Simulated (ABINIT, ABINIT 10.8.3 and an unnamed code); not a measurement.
**Do two plane-wave codes agree on AlGaAs2 (zincblende [001] superlattice) (P-4m2)?**

Aim: repeat a many-body step on AlGaAs2 (zincblende [001] superlattice) (P-4m2) in a second program.

Calculated with ABINIT 10.8.3 and the unnamed code; PBEsol and many-body steps on it, plane waves.

Most raw output is cut from this account.

The structure was built from a prototype and need not be the compound's stable phase.

## Step 1: The starting structure

The structure is tetragonal, space group P-4m2 (No. 115). Conventional cell: a = 4.012 Å, b = 4.012 Å, c = 11.308 Å, α = 90.00°, β = 90.00°, γ = 90.00°. Nearest to Ga lie 4 As at 2.45 Å. Nearest to As lie 4 Ga at 2.45 Å. Nearest to As lie 2 Al at 2.45 Å and 2 Ga at 2.45 Å. Nearest to Al lie 4 As at 2.45 to 2.46 Å. As has 4 Al at 2.46 Å nearest. It derives from GaAs. Farther neighbours are not listed.

The structure was relaxed with PBEsol. The structure type comes from a generator and need not be one that this composition takes. The runs that relaxed it are not among those shown.

## Step 2: Empty states on the mesh, 4×4×1 mesh, 396 bands

This step: ABINIT 10.8.3; DFT, PBEsol, plane waves, norm-conserving pseudopotentials.

The sums over transitions need many empty states on a uniform mesh; this step solves for them.

run.abi reads:

```
acell 3*1.0 Angstrom
rprim 
  4.012070640132 0.000000000000 0.000000000000
  0.000000000000 4.012070640132 0.000000000000
  0.000000000000 0.000000000000 11.307870973057
ntypat 3
znucl 31 33 13
natom 8
typat 1 2 1 2 3 2 3 2
xred 
  0.000000000000 0.000000000000 0.062888263453
  0.500000000000 0.000000000000 0.187500000000
  0.500000000000 0.500000000000 0.312111736547
  0.000000000000 0.500000000000 0.437186699053
  0.000000000000 0.000000000000 0.562163356889
  0.500000000000 0.000000000000 0.687500000000
  0.500000000000 0.500000000000 0.812836643111
  0.000000000000 0.500000000000 0.937813300947
pp_dirpath "pseudos"
pseudos "Ga.upf, As.upf, Al.upf"
ecut 45
ngkpt 4 4 1
nshiftk 1
shiftk 0 0 0
kptopt 1
chksymbreak 0
iscf -2
irdden 1
istwfk *1
nband 396
nbdbuf 36
tolwfr 1e-09
nstep 60
prtvol 0
indata_prefix "in"
outdata_prefix "out"
tmpdata_prefix "tmp"
```

Command:

```
$ OMP_NUM_THREADS=1 mpirun -n 4 abinit run.abi > log
```

This step gave:

```
gap                                                           : 1.055 eV
k of the valence top                                          : 0, 0, 0
k of the conduction bottom                                    : 0, 0, 0
least direct gap                                              : 1.055 eV
k points computed                                             : 6
lowest point of the top converged band, above the valence top : 69.9629 eV
```

On this mesh the gap is 1.055 eV.

The density comes from a self-consistent run that is not shown.

## Step 3: Screening, 4×4×1 mesh, 188 bands, screening to 141.5 eV

The RPA dielectric matrix is built and inverted for each q.

This step: RPA screening on PBEsol, plane waves, norm-conserving pseudopotentials.

Edit run.abi of step 2 so:

```diff
@@ -26,10 +26,11 @@
 chksymbreak 0
-iscf -2
-irdden 1
 istwfk *1
-nband 396
-nbdbuf 36
-tolwfr 1e-09
-nstep 60
-prtvol 0
+occopt 1
+irdwfk 1
+optdriver 3
+nband 188
+ecuteps 5.2
+inclvkb 2
+awtr 1
+symchi 1
 indata_prefix "in"
```

Numbers from this step:

```
ε∞ with local fields, on this mesh, along the program's q direction : 24.20
the same without local fields                                       : 26.21
plasma frequency                                                    : 32.57 eV
plane waves in the screening matrix                                 : 689
```

Local fields lower ε∞ by 8 %. On a Γ-centred mesh this coarse the value itself is usually too large, while a short band sum pulls it down.

## Step 4: ABINIT, norm-conserving, Godby-Needs plasmon pole

The self-energy is evaluated for the states that the input lists, and the levels follow from it, in one-shot runs by the linearised quasiparticle equation.

This step: G0W0 on PBEsol, plane waves, norm-conserving pseudopotentials.

Edit run.abi of step 3 so:

```diff
@@ -29,8 +29,15 @@
 irdwfk 1
-optdriver 3
+optdriver 4
 nband 188
+gwcalctyp 0
+ecutsigx 45
+symsigma 1
+nkptgw 1
+kptgw 
+  0.0000000000 0.0000000000 0.0000000000
+bdgw 
+  69 72
 ecuteps 5.2
-inclvkb 2
-awtr 1
-symchi 1
+irdscr 1
+ppmodel 1
 indata_prefix "in"
```

Numbers from this step:

| Quantity | Value |
| --- | --- |
| G0W0 gap on the points computed | 1.547 eV |
| starting gap on the mesh | 1.055 eV |
| k of the valence top | 0, 0, 0 |
| k of the conduction bottom | 0, 0, 0 |
| Z at the valence top | 0.789 |
| Z at the conduction bottom | 0.803 |
| least direct G0W0 gap on the computed points | 1.547 eV |

The gap on the mesh goes from 1.05 eV to 1.55 eV, a correction of +0.49 eV.

## Step 5: unnamed code, norm-conserving, Godby-Needs plasmon pole

This step: unnamed code; G0W0 on PBEsol, plane waves, norm-conserving pseudopotentials.

Now the one-shot GW correction: screening in the RPA, then the self-energy of the levels asked for.

input.yaml reads:

```yaml
crystal:
  lattice:
    - [4.0120706401, 0.0, 0.0]
    - [0.0, 4.0120706401, 0.0]
    - [0.0, 0.0, 11.3078709731]
  atoms:
    - { symbol: Ga, position: [0.0, 0.0, 0.0628882635] }
    - { symbol: As, position: [0.5, 0.0, 0.1875] }
    - { symbol: Ga, position: [0.5, 0.5, 0.3121117365] }
    - { symbol: As, position: [0.0, 0.5, 0.4371866991] }
    - { symbol: Al, position: [0.0, 0.0, 0.5621633569] }
    - { symbol: As, position: [0.5, 0.0, 0.6875] }
    - { symbol: Al, position: [0.5, 0.5, 0.8128366431] }
    - { symbol: As, position: [0.0, 0.5, 0.9378133009] }
kpoints:
  mp_grid: { grid: [4, 4, 1] }
hamiltonian:
  xc: pbesol
  pseudopotentials: { kind: nc, accuracy: stringent }
scf:
  occupations: { method: fixed }
gw:
  n_empty_bands: 118
  ecut_chi: 141.5
  qp_bands: [v2, c2]
  qp_kpoints: [[0.0, 0.0, 0.0]]
  screening: { model: godby_needs }
  pair_densities: pseudo
  plasmon_pole_fit_frequency: 32.5658
basis:
  ecutwfc: 1224.51
```

Command:

```
$ dft run input.yaml --threads 4 --pin off --max-ram 17510MiB --backend cpu --events-out ev --progress --plain --runs-dir out
```

Run time: 20 s. Hardware: 4 threads; peak memory 3.2 GiB.

Numbers from this step:

```yaml
g0w0_gap_on_the_points_computed: 1.577 eV
starting_gap_on_the_mesh: 1.053 eV
z_at_the_valence_top: 0.7856
z_at_the_conduction_bottom: 0.8005
k_of_the_valence_top: 0, 0, 0
k_of_the_conduction_bottom: 0, 0, 0
gap_by_the_linearised_equation: 1.577 eV
```

Against G0W0 in ABINIT (4×4×1 mesh, 188 bands, screening to 141.5 eV, Godby-Needs plasmon pole), the gap moves by +0.030 eV.

## Step 6: unnamed code, PAW, contour deformation

This step: G0W0 on PBEsol, plane waves, PAW.

Edit input.yaml of step 5 so:

```diff
@@ -18,3 +18,2 @@
   xc: pbesol
-  pseudopotentials: { kind: nc, accuracy: stringent }
 scf:
@@ -26,6 +25,2 @@
   qp_kpoints: [[0.0, 0.0, 0.0]]
-  screening: { model: godby_needs }
-  pair_densities: pseudo
-  plasmon_pole_fit_frequency: 32.5658
-basis:
-  ecutwfc: 1224.51
+  screening: { model: contour_deformation }
```

The job ended after 9.3 s (4 threads; peak memory 1.1 GiB; 34 s of CPU time).

Numbers from this step:

| Property | Result |
| --- | --- |
| G0W0 gap on the points computed | 1.658 eV |
| starting gap on the mesh | 1.061 eV |
| Z at the valence top | 0.7538 |
| Z at the conduction bottom | 0.7704 |
| k of the valence top | 0, 0, 0 |
| k of the conduction bottom | 0, 0, 0 |
| gap by the linearised equation | 1.662 eV |

Against G0W0 in ABINIT (4×4×1 mesh, 188 bands, screening to 141.5 eV, Godby-Needs plasmon pole), the gap moves by +0.111 eV.

## Step 7: unnamed code, norm-conserving, contour deformation

This step: G0W0 on PBEsol, plane waves, norm-conserving pseudopotentials.

Edit input.yaml of step 6 so:

```diff
@@ -18,2 +18,3 @@
   xc: pbesol
+  pseudopotentials: { kind: nc, accuracy: stringent }
 scf:
@@ -26 +27,4 @@
   screening: { model: contour_deformation }
+  pair_densities: pseudo
+basis:
+  ecutwfc: 1224.51
```

The job ended after 29 s (4 threads; peak memory 3.2 GiB; 1.9 min of CPU time).

Numbers from this step:

```yaml
g0w0_gap_on_the_points_computed: 1.605 eV
starting_gap_on_the_mesh: 1.053 eV
k_of_the_valence_top: 0, 0, 0
k_of_the_conduction_bottom: 0, 0, 0
gap_by_the_linearised_equation: 1.607 eV
```

Against G0W0 in the unnamed code (4×4×1 mesh, 164 bands, screening to 141.5 eV, contour deformation), the gap moves by −0.054 eV.

## Step 8: The runs together

Times are wall times on the hardware named with each run, good to a factor of about two.

```
                                              run   mesh  bands  screening cutoff (eV)  DFT gap (eV)  gap on the mesh (eV)  direct (eV)  ε∞ used     time
ABINIT, norm-conserving, Godby-Needs plasmon pole  4×4×1    188                  141.5         1.055                 1.547        1.547    24.20        -
unnamed code, norm-conserving, Godby-Needs plasmon pole  4×4×1    188                  141.5         1.053                 1.577            -    23.85     20 s
                unnamed, PAW, contour deformation  4×4×1    164                  141.5         1.061                 1.658            -    23.56    9.3 s
    unnamed, norm-conserving, contour deformation  4×4×1    188                  141.5         1.053                 1.605            -    23.85     29 s
```

## Step 9: Outcome

- ABINIT, norm-conserving, Godby-Needs plasmon pole: 1.547 eV
- unnamed code, norm-conserving, Godby-Needs plasmon pole: 1.577 eV
- unnamed code, PAW, contour deformation: 1.658 eV
- unnamed code, norm-conserving, contour deformation: 1.605 eV
- known limits: not at the basis limit; no spin-orbit coupling; coarse k mesh

**Reading.** The unnamed code, norm-conserving, Godby-Needs plasmon pole lies +0.030 eV from ABINIT, norm-conserving, Godby-Needs plasmon pole; the starts differ by −0.002 eV and the shifts by +0.032 eV. The unnamed code, PAW, contour deformation lies +0.111 eV from ABINIT, norm-conserving, Godby-Needs plasmon pole; the starts differ by +0.006 eV and the shifts by +0.105 eV. The unnamed code solves the quasiparticle equation for its root while ABINIT linearises it; linearised, the unnamed code gives 1.662 eV, +0.115 eV from ABINIT. The unnamed code, norm-conserving, contour deformation lies +0.058 eV from ABINIT, norm-conserving, Godby-Needs plasmon pole; the starts differ by −0.002 eV and the shifts by +0.059 eV. Rows with PAW differ in potentials and in the treatment of core-valence exchange; only pairs with norm-conserving files and the same frequency model test the programs themselves. The unnamed code builds its density on the GW mesh itself and its time holds the whole chain; ABINIT read a density from a denser mesh. Bands and cutoff are finite, so the gap is not at the basis limit. The miss can reach some tenths of an eV and take either sign; the mesh is an error of its own. In the G0W0 runs levels were corrected at 1 k point alone, so a gap called «on the mesh» is the least over those, and an edge elsewhere would be missed. The 4×4×1 mesh is coarse for this cell (its supercell is 11 Å along the shortest edge). The RPA ε∞ on it, from the PBEsol start, is 22.11 and 24.72; such meshes misread the long-range screening, most where the gap is narrow. The many-body steps are scalar-relativistic: spin-orbit coupling is not in them.

[Paths, hosts, dates, memory and timing lines, banners, echoed tables and standing remarks are left out of the program output.]

[Logs are printed without paths, hosts, clocks, repeated set-up lines and the standing remarks that a program may print on its own settings, such as how far it seeks lower states.]

[Runs of the session that timed out or met a known fault of the program may be left out.]

[Hosts, paths, dates, database ids (printed as entryN), source tags and the programs' standing remarks are cut or masked in the printed files.]

[G0W0 gaps are taken among the corrected bands and points alone; a level outside them can change the order at an edge.]

[Where the unnamed code stands beside ABINIT at settings called matched, ABINIT's density can come from a denser mesh and the files from another edition; pairs whose starting gaps differed by over 0.03 eV were left out, so agreement reads better than it is.]
